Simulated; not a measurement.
# Al(100) / 4 layers LiH / Al(100) under bias

How does Al(100) / 4 layers LiH / Al(100) conduct as the bias rises, and where does the voltage fall?

Calculated with an electronic-structure code; plane-wave DFT, PBE+D3(BJ), PAW files; relaxation of a short slab with its lowest layers held, in the first sound run; inputs show where later runs differ.

## (1) Starting point

The cell holds 16 atoms: 8 Al, 4 H and 4 Li. Its edges and angles: a = 2.862 Å, b = 2.862 Å, c = 37.284 Å, α = 90.0°, β = 90.0°, γ = 90.0°. It derives from LiH and Al. Vacuum lies along c.

## (2) Relaxing the junction's middle

The distances at the junction aren't known in advance. A short slab of four layers a side finds them cheaply; its lowest layers are held. D3(BJ) dispersion is added in case the barrier binds weakly; it also acts between the metal's atoms, where it tends to overbind.

File input.yaml:

```yaml
crystal:
  lattice:
    - [2.862347037, 0.0, 0.0]
    - [0.0, 2.862347037, 0.0]
    - [0.0, 0.0, 37.2837567468]
  atoms:
    - { symbol: Al, position: [0.5, 0.5, 0.1609279891] }
    - { symbol: Al, position: [0.0, 0.0, 0.2152139618] }
    - { symbol: Al, position: [0.5, 0.5, 0.2694999345] }
    - { symbol: Al, position: [0.0, 0.0, 0.3237859071] }
    - { symbol: H, position: [0.0, 0.0, 0.3769236189] }
    - { symbol: Li, position: [0.5, 0.5, 0.3769236189] }
    - { symbol: H, position: [0.5, 0.5, 0.4321532081] }
    - { symbol: Li, position: [0.0, 0.0, 0.4321532081] }
    - { symbol: H, position: [0.0, 0.0, 0.4873827973] }
    - { symbol: Li, position: [0.5, 0.5, 0.4873827973] }
    - { symbol: H, position: [0.5, 0.5, 0.5426123866] }
    - { symbol: Li, position: [0.0, 0.0, 0.5426123866] }
    - { symbol: Al, position: [0.5, 0.5, 0.5957500983] }
    - { symbol: Al, position: [0.0, 0.0, 0.650036071] }
    - { symbol: Al, position: [0.5, 0.5, 0.7043220436] }
    - { symbol: Al, position: [0.0, 0.0, 0.7586080163] }
kpoints:
  mp_grid: { grid: [9, 9, 1] }
hamiltonian:
  xc: pbe
  dispersion: d3bj
scf:
  occupations: { method: fermi_dirac, width: 0.1 }
relax:
  f_tol: 0.03
  max_steps: 80
  constraints: [{ sites: [0, 1] }]
output:
  write_potential: true
  write_density: true
  volumetric_format: npy
```

Launch:

```bash
> dft run input.yaml --threads 8 --pin off --max-ram 14336MiB --backend cpu --events-out ev --progress --plain --runs-dir out
```

Numbers of over 12 decimals in the logs are rounded to 6 here.

Log:

```text
Warning: crystal.symmetry: narrowed to the stabiliser of the relax constraints — unitary ops 16 → 8; lowered at sites 0, 1, 14, 15 (the operations that carried what is held of a site onto what its image site leaves free; the constrained walk keeps no symmetry that its constraints do not admit)
Engine: dft, aarch64-unknown-linux-gnu
Pseudopotentials: kind: paw
Pseudopotential: Al, paw, valence charge 3, recommended cutoff 420 eV (normal), Al.paw
Pseudopotential: H, paw, valence charge 1, recommended cutoff 420 eV (normal), H.paw
Pseudopotential: Li, paw, valence charge 3, recommended cutoff 420 eV (normal), Li.paw
Functional definition: PBE
  parameter kappa = 0.804
  parameter beta = 0.066725
  exchange = pbe_x(kappa = kappa, mu = beta*pi^2/3)
  correlation = pbe_c(beta = beta)
Crystal: 16 atoms, lattice volume = 305.467 Å³
Basis set: ecut = 420 eV, 5977 PW (Γ), exchange–correlation on 40×40×500 points (8 copies of the dense FFT grid, shifted against one another)
Bands: 36, of which v1, the nominal top of the filled ones, is band 20 counted from 1 (19 counted from 0)
Symmetry: 8 space group operations
k-points: 15 of 81
Non-local potential: Al, projectors of the file, l = 0: 2, l = 1: 2, l = 2: 1
Non-local potential: H, projectors of the file, l = 0: 2, l = 1: 1
Non-local potential: Li, projectors of the file, l = 0: 3, l = 1: 2, l = 2: 1
PAW form: soft (Blöchl's): semilocal exchange-correlation on the pseudo side does not see the compensation charge
PAW one-centre angular grid: Al, 110 points (default); XC on 64 Gauss nodes
PAW one-centre angular grid: H, 110 points (default); XC on 64 Gauss nodes
PAW one-centre angular grid: Li, 110 points (default); XC on 64 Gauss nodes
Initial density: superposition of atomic densities (neutral atoms: chi_scale 0, normalization atom), corrected by the library's trained network
Initial wavefunctions: pseudopotential atomic-orbital guess
Functional: x = pbe(κ = 0.804, μ = 0.219515), c = pbe(β = 0.066725)
SCF iter   1: F=—  HF=-5186.951255 eV  |F-HF|=—  |Δ(HF+E_count)|=         —  Δρ=1.84e-3  dr2=2.14e-1  ethr=1.77e-3  ⟨swp⟩=11.7  Hψ=3625  notcnv=0  defer=15
preconditioner: auto → LDOS  [metal: Δε(μ)=0.030 eV  Ē_g=7.621 eV  σ=0.100 eV  W_gap=0.07  n_scr=22 (ndim 8)  ℏωp=12.0 eV  f_vac=0.285  D(μ)=5.42/eV (n_scr^D=20)  β→1.0]
SCF iter   2: F=—  HF=-5186.947080 eV  |F-HF|=—  |Δ(HF+E_count)|=   4.18e-3  Δρ=5.32e-4  dr2=2.83e-3  ethr=5.35e-4  ⟨swp⟩=1.5  Hψ=681  notcnv=0  defer=33
SCF iter   3: F=—  HF=-5186.947672 eV  |F-HF|=—  |Δ(HF+E_count)|=   5.93e-4  Δρ=1.90e-4  dr2=7.57e-4  ethr=7.07e-6  ⟨swp⟩=2.5  Hψ=752  notcnv=0  defer=33
SCF iter   4: F=—  HF=-5186.947576 eV  |F-HF|=—  |Δ(HF+E_count)|=   9.62e-5  Δρ=6.41e-5  dr2=5.96e-5  ethr=1.89e-6  ⟨swp⟩=2.1  Hψ=571  notcnv=0  defer=33
iter 5 did not close the SCF: its close was put off for the readings that it lacked (scf_convergence_deferred on its scf_iter line)
SCF iter   5: F=-5186.947571 eV  HF=-5186.947572 eV  |F-HF|=8.81e-7  |Δ(HF+E_count)|=   4.41e-6  Δρ=1.63e-5  dr2=1.94e-6  ethr=1.49e-7  ⟨swp⟩=2.2  Hψ=687  notcnv=0  defer=33
SCF iter   6: F=-5186.947572 eV  HF=-5186.947572 eV  |F-HF|=1.16e-8  |Δ(HF+E_count)|=   2.71e-7  Δρ=3.39e-6  dr2=1.19e-7  ethr=4.84e-9  ⟨swp⟩=8.9  Hψ=3575  notcnv=0
SCF 1 converged in 6 iterations: F = -5186.947572 eV  dr2 = 1.19e-7
  greatest PAW one-centre occupation: 1.000 electrons in one spin orbital (limit 2), on the Li atom at site 11 (counted from 0), in its partial waves of l = 0
relax step   1: F+E_penalty+E_count = -5186.94757209 eV  Δ(F+E_penalty+E_count) = +0.000e0 eV  max|allowed force component| = 2.725e-1 eV/Å  Δτ_max = 0.0000 Å  (6 SCF iters, dr2 threshold 2.25e-5 eV, accepted)
Initial density: handed on by an earlier stage of this run
Initial wavefunctions: those handed on with the density
iter 1 solved again at ethr=1.07e-3 eV; its pass at ethr=3.10e-3 eV (dr2=4.29e-1 eV) is discarded
SCF iter   1: F=—  HF=-5187.071325 eV  |F-HF|=—  |Δ(HF+E_count)|=         —  Δρ=6.04e-3  dr2=3.57e-1  ethr=1.07e-3  ⟨swp⟩=1.3  Hψ=2195  notcnv=0  defer=55
preconditioner: auto → LDOS  [metal: Δε(μ)=0.068 eV  Ē_g=7.593 eV  σ=0.100 eV  W_gap=0.17  n_scr=22 (ndim 8)  ℏωp=12.0 eV  f_vac=0.281  D(μ)=5.46/eV (n_scr^D=20)  β→1.0]
SCF iter   2: F=—  HF=-5187.021609 eV  |F-HF|=—  |Δ(HF+E_count)|=   4.97e-2  Δρ=1.34e-3  dr2=2.58e-2  ethr=8.92e-4  ⟨swp⟩=2.3  Hψ=719  notcnv=0  defer=55
SCF iter   3: F=—  HF=-5187.019415 eV  |F-HF|=—  |Δ(HF+E_count)|=   2.19e-3  Δρ=3.99e-4  dr2=1.60e-3  ethr=6.44e-5  ⟨swp⟩=2.3  Hψ=800  notcnv=0  defer=59
SCF iter   4: F=—  HF=-5187.019566 eV  |F-HF|=—  |Δ(HF+E_count)|=   1.51e-4  Δρ=1.01e-4  dr2=1.88e-4  ethr=3.99e-6  ⟨swp⟩=2.2  Hψ=766  notcnv=0  defer=64
SCF iter   5: F=—  HF=-5187.019556 eV  |F-HF|=—  |Δ(HF+E_count)|=   9.57e-6  Δρ=3.06e-5  dr2=1.97e-5  ethr=4.71e-7  ⟨swp⟩=1.9  Hψ=629  notcnv=0  defer=64
SCF iter   6: F=-5187.019556 eV  HF=-5187.019557 eV  |F-HF|=1.14e-6  |Δ(HF+E_count)|=   6.40e-7  Δρ=9.59e-6  dr2=1.52e-6  ethr=1.16e-8  ⟨swp⟩=11.1  Hψ=3670  notcnv=0
SCF 2 converged in 6 iterations: F = -5187.019556 eV  dr2 = 1.52e-6
  Residual-converged pass: ⟨swp⟩=1.0  Hψ=600  notcnv=0  max |occ|·‖R‖ = 7.1e-9 eV (tolerance 1.0e-8 eV)  dr2=1.52e-6  dr2_onsite=4.95e-9  max |Δocc| = 4.3e-11
  greatest PAW one-centre occupation: 1.000 electrons in one spin orbital (limit 2), on the Li atom at site 7 (counted from 0), in its partial waves of l = 0
relax step   2: F+E_penalty+E_count = -5187.01955599 eV  Δ(F+E_penalty+E_count) = -7.198e-2 eV  max|allowed force component| = 1.770e-1 eV/Å  Δτ_max = 0.1544 Å  (6 SCF iters, dr2 threshold 4.64e-6 eV, accepted)
iter 1 solved again at ethr=7.95e-4 eV; its pass at ethr=3.10e-3 eV (dr2=3.18e-1 eV) is discarded
SCF iter   1: F=—  HF=-5187.082968 eV  |F-HF|=—  |Δ(HF+E_count)|=         —  Δρ=4.89e-3  dr2=2.99e-1  ethr=7.95e-4  ⟨swp⟩=1.1  Hψ=2177  notcnv=0  defer=64
preconditioner: auto → LDOS  [metal: Δε(μ)=0.059 eV  Ē_g=7.577 eV  σ=0.100 eV  W_gap=0.14  n_scr=22 (ndim 8)  ℏωp=12.0 eV  f_vac=0.279  D(μ)=5.18/eV (n_scr^D=20)  β→1.0]
SCF iter   2: F=—  HF=-5187.040012 eV  |F-HF|=—  |Δ(HF+E_count)|=   4.30e-2  Δρ=1.18e-3  dr2=1.80e-2  ethr=7.48e-4  ⟨swp⟩=2.6  Hψ=733  notcnv=0  defer=64
SCF iter   3: F=—  HF=-5187.038062 eV  |F-HF|=—  |Δ(HF+E_count)|=   1.95e-3  Δρ=4.35e-4  dr2=2.58e-3  ethr=4.50e-5  ⟨swp⟩=2.4  Hψ=941  notcnv=0  defer=57
SCF iter   4: F=—  HF=-5187.037502 eV  |F-HF|=—  |Δ(HF+E_count)|=   5.60e-4  Δρ=1.41e-4  dr2=2.33e-4  ethr=6.46e-6  ⟨swp⟩=2.0  Hψ=591  notcnv=0  defer=57
SCF iter   5: F=—  HF=-5187.037890 eV  |F-HF|=—  |Δ(HF+E_count)|=   3.89e-4  Δρ=4.04e-5  dr2=2.34e-5  ethr=5.84e-7  ⟨swp⟩=2.1  Hψ=662  notcnv=0  defer=57
SCF iter   6: F=-5187.037889 eV  HF=-5187.037890 eV  |F-HF|=1.05e-6  |Δ(HF+E_count)|=   1.57e-7  Δρ=1.04e-5  dr2=1.48e-6  ethr=4.90e-9  ⟨swp⟩=9.9  Hψ=3605  notcnv=0
SCF 3 converged in 6 iterations: F = -5187.037889 eV  dr2 = 1.48e-6
relax step   3: F+E_penalty+E_count = -5187.03788915 eV  Δ(F+E_penalty+E_count) = -1.833e-2 eV  max|allowed force component| = 1.155e-1 eV/Å  Δτ_max = 0.1117 Å  (6 SCF iters, dr2 threshold 1.96e-6 eV, accepted)
[...]
relax step   4: F+E_penalty+E_count = -5187.04595971 eV  Δ(F+E_penalty+E_count) = -8.071e-3 eV  max|allowed force component| = 2.402e-2 eV/Å  Δτ_max = 0.0880 Å  (5 SCF iters, dr2 threshold 5.63e-6 eV, accepted)
[...]
relax step   5: F+E_penalty+E_count = -5187.04596258 eV  Δ(F+E_penalty+E_count) = -2.871e-6 eV  max|allowed force component| = 2.421e-2 eV/Å  Δτ_max = 0.0000 Å  (3 SCF iters, accepted)
[...]
relax step   6: F+E_penalty+E_count = -5187.04943981 eV  Δ(F+E_penalty+E_count) = -3.477e-3 eV  max|allowed force component| = 1.795e-2 eV/Å  Δτ_max = 0.1177 Å  (7 SCF iters, accepted)
[...]
relax step   7: F+E_penalty+E_count = -5187.05106578 eV  Δ(F+E_penalty+E_count) = -1.626e-3 eV  max|allowed force component| = 2.408e-2 eV/Å  Δτ_max = 0.1036 Å  (6 SCF iters, accepted)
[...]
relax step   8: F+E_penalty+E_count = -5187.04812083 eV  Δ(F+E_penalty+E_count) = +2.945e-3 eV  max|allowed force component| = 1.287e-1 eV/Å  Δτ_max = 0.1355 Å  (7 SCF iters, rejected (line search))
iter 1 solved again at ethr=6.70e-4 eV; its pass at ethr=3.10e-3 eV (dr2=2.68e-1 eV) is discarded
SCF iter   1: F=—  HF=-5187.057196 eV  |F-HF|=—  |Δ(HF+E_count)|=         —  Δρ=2.25e-3  dr2=2.30e-1  ethr=6.70e-4  ⟨swp⟩=1.0  Hψ=2128  notcnv=0  defer=58
preconditioner: auto → LDOS  [metal: Δε(μ)=0.051 eV  Ē_g=7.516 eV  σ=0.100 eV  W_gap=0.13  n_scr=22 (ndim 8)  ℏωp=12.0 eV  f_vac=0.270  D(μ)=5.08/eV (n_scr^D=20)  β→1.0]
SCF iter   2: F=—  HF=-5187.052168 eV  |F-HF|=—  |Δ(HF+E_count)|=   5.03e-3  Δρ=4.62e-4  dr2=7.17e-3  ethr=5.74e-4  ⟨swp⟩=1.3  Hψ=479  notcnv=0  defer=58
SCF iter   3: F=—  HF=-5187.051519 eV  |F-HF|=—  |Δ(HF+E_count)|=   6.49e-4  Δρ=1.10e-4  dr2=1.73e-4  ethr=1.79e-5  ⟨swp⟩=2.0  Hψ=678  notcnv=0  defer=58
SCF iter   4: F=—  HF=-5187.051504 eV  |F-HF|=—  |Δ(HF+E_count)|=   1.47e-5  Δρ=3.63e-5  dr2=3.33e-5  ethr=4.32e-7  ⟨swp⟩=2.1  Hψ=702  notcnv=0  defer=58
SCF iter   5: F=—  HF=-5187.051790 eV  |F-HF|=—  |Δ(HF+E_count)|=   2.86e-4  Δρ=6.92e-6  dr2=2.84e-7  ethr=8.33e-8  ⟨swp⟩=2.6  Hψ=803  notcnv=0  defer=59
SCF iter   6: F=-5187.051791 eV  HF=-5187.051791 eV  |F-HF|=1.57e-8  |Δ(HF+E_count)|=   1.87e-7  Δρ=1.85e-6  dr2=3.26e-8  ethr=2.50e-10  ⟨swp⟩=10.0  Hψ=3044  notcnv=0
SCF 9 converged in 6 iterations: F = -5187.051791 eV  dr2 = 3.26e-8
relax step   9: F+E_penalty+E_count = -5187.05179057 eV  Δ(F+E_penalty+E_count) = -7.248e-4 eV  max|allowed force component| = 8.736e-3 eV/Å  Δτ_max = 0.0508 Å  (6 SCF iters, accepted)
NSCF: frozen V_eff on 15 k-points
the band table was solved once a step of the walk had ended and its energy, with any forces and stress, was formed, with the checks that follow a solve (3849 applications of the Hamiltonian). They found nothing against the state; the energy, forces and stress were not computed again (output.eigenvalues in the input reference)
WARN: The output density's exchange-correlation potential varies sharply where the density is thin. Do not read a vacuum level from v_tot or v_xc, or from such a field of the output density. On a cell that repeats whose density bears no net charge and no dipole along the vacuum's axis use v_es (v_loc + v_h of the components); under efield.dipole_correction with no amplitude use v_es + v_field, which holds any externa [...]
SCF converged after 6 iterations
Free energy (F): -5187.051791 eV
Harris-Foulkes:  -5187.051791 eV  (|F-HF|=1.57e-8)
Internal energy: -5186.896445 eV  (E = F + TS)
E sigma→0 (E₀):  -5186.974118 eV
Entropy (-TS):   -0.155346 eV (-9.709 meV/atom)
Fermi energy:    2.511861 eV
--- Per-component energies (eV) ---
  E_band       = -401.271929
  E_kinetic    = 316.128123
  E_local      = -15291.483515  (includes V_loc(G=0)·N_el)
  E_nonlocal   = -43.687130
  E_hartree    = 7514.445533
  E_xc         = -393.296059
  E_vxc        = -328.821595  (∫ρ·V_xc dr)
  E_paw        = -3824.297524  (= ΣΔE_a)
  E_vpaw       = -82.305908  (= ΣTr[D̂ρ^β])
  E_aug_tail   = -0.004397  (compensation charges beyond the density's cutoff)
  E_ewald      = 6538.788612
  E_disp       = -3.490088  (pairwise vdW)
  E_smearing   = -0.155346  (= −TS)
  E_closure    = -0.000000  (closes the sum)
  Σ components = -5187.051791   (vs F -5187.051791, Δ=0.00e0)
--- Forces (eV/Å), atoms counted from 1 ---
  atom   1  Al    -0.00000000    -0.00000000    -0.09349176
  atom   2  Al     0.00000000     0.00000000     0.08855169
  atom   3  Al     0.00000000     0.00000000     0.00196604
  atom   4  Al     0.00000000    -0.00000000     0.00160925
  atom   5  H      0.00000000     0.00000000     0.00703654
  atom   6  Li    -0.00000000     0.00000000    -0.00600328
  atom   7  H      0.00000000    -0.00000000     0.00873618
  atom   8  Li    -0.00000000    -0.00000000    -0.00389596
  atom   9  H      0.00000000     0.00000000     0.00202338
  atom  10  Li    -0.00000000     0.00000000    -0.00461940
  atom  11  H      0.00000000     0.00000000     0.00219905
  atom  12  Li     0.00000000     0.00000000     0.00021090
  atom  13  Al    -0.00000000     0.00000000    -0.00313833
  atom  14  Al     0.00000000     0.00000000     0.00111812
  atom  15  Al    -0.00000000     0.00000000    -0.00012883
  atom  16  Al    -0.00000000     0.00000000    -0.00214417
  max |Σ_I F_I| component: 2.94e-5 eV/Å
--- Band table (eV; the first three rows and the last of 15) ---
  k-point 0: bands = [... 16 lower, 0.8270, 1.4578, 3.8348, 4.3375, 5.8772, 6.5107, 6.8317, 7.9536, ... 12 higher]
  k-point 1: bands = [... 16 lower, 1.0151, 1.5608, 4.0373, 4.4917, 5.4724, 5.5309, 6.0325, 6.5650, ... 12 higher]
  k-point 2: bands = [... 16 lower, 1.5657, 1.8546, 2.4646, 2.5256, 3.6130, 3.6649, 4.6810, 4.9993, ... 12 higher]
  k-point 14: bands = [... 16 lower, 1.5699, 1.6284, 2.0663, 2.0795, 2.8147, 2.8605, 3.0120, 3.0428, ... 12 higher]
--- Relaxed structure (9 steps of the walk, 8 accepted, 0 SCFs on fresh bases) ---
  F+E_penalty+E_count = -5187.05179057 eV   max|allowed force component| = 8.736e-3 eV/Å
  atoms:
    - { symbol: Al, position: [0.5, 0.5, 0.160928] }
    - { symbol: Al, position: [0.0, 0.0, 0.215214] }
    - { symbol: Al, position: [0.5, 0.5, 0.271327] }
    - { symbol: Al, position: [7.503569053874918e-18, 0.0, 0.326751] }
    - { symbol: H, position: [2.4600626163758706e-17, 0.0, 0.386644] }
    - { symbol: Li, position: [0.5, 0.5, 0.386128] }
    - { symbol: H, position: [0.5, 0.5, 0.438933] }
    - { symbol: Li, position: [1.8667991922873298e-17, 0, 0.439530] }
    - { symbol: H, position: [1.0351485271748583e-17, 0.0, 0.491473] }
    - { symbol: Li, position: [0.5, 0.5, 0.491267] }
    - { symbol: H, position: [0.5, 0.5, 0.543691] }
    - { symbol: Li, position: [5.269629968520773e-18, 0.0, 0.544695] }
    - { symbol: Al, position: [0.5, 0.5, 0.604634] }
    - { symbol: Al, position: [2.622346028517359e-17, 0.0, 0.660398] }
    - { symbol: Al, position: [0.5, 0.5, 0.717094] }
    - { symbol: Al, position: [3.510904423129711e-17, 0.0, 0.772481] }
```

The job ended after 17 s (8 threads of Arm Neoverse V1, shared host; peak memory 0.82 GiB; 2.1 min of CPU time).

The steps of the relaxation:

```
step  energy less that of the first step (eV)  largest force component (eV/Å)
   1                                   0.0000                          0.2725
   2                                  -0.0720                          0.1770
   3                                  -0.0903                          0.1155
   4                                  -0.0984                          0.0240
   5                                  -0.0984                          0.0242
   6                                  -0.1019                          0.0179
   7                                  -0.1035                          0.0241
   8                                  -0.1005                          0.1287
   9                                  -0.1042                          0.0087
```

Relaxation step 8 was tried and not accepted.

The atoms that moved most (Å):

```
atom     dx     dy     dz  length
Al16  0.000  0.000  0.517   0.517
Al15  0.000  0.000  0.476   0.476
Al14  0.000  0.000  0.386   0.386
  H5  0.000  0.000  0.362   0.362
 Li6  0.000  0.000  0.343   0.343
Al13  0.000  0.000  0.331   0.331
 Li8  0.000  0.000  0.275   0.275
  H7  0.000  0.000  0.253   0.253
```

Numbers from this step:

```
free energy             : -5187.0518 eV
energy at zero smearing : -5186.9741 eV
Fermi energy            : 2.512 eV
```

The largest force component on a free atom ends at 0.0087 eV/Å, under the tolerance of 0.03, after 9 steps.

(Continued in part 2 of 2.)

[Logs are printed without paths, hosts, clocks, repeated set-up lines and the standing remarks that a program may print on its own settings, such as how far it seeks lower states.]

[Hosts, paths, dates, database ids (printed as entryN), source tags and the programs' standing remarks are cut or masked in the printed files.]
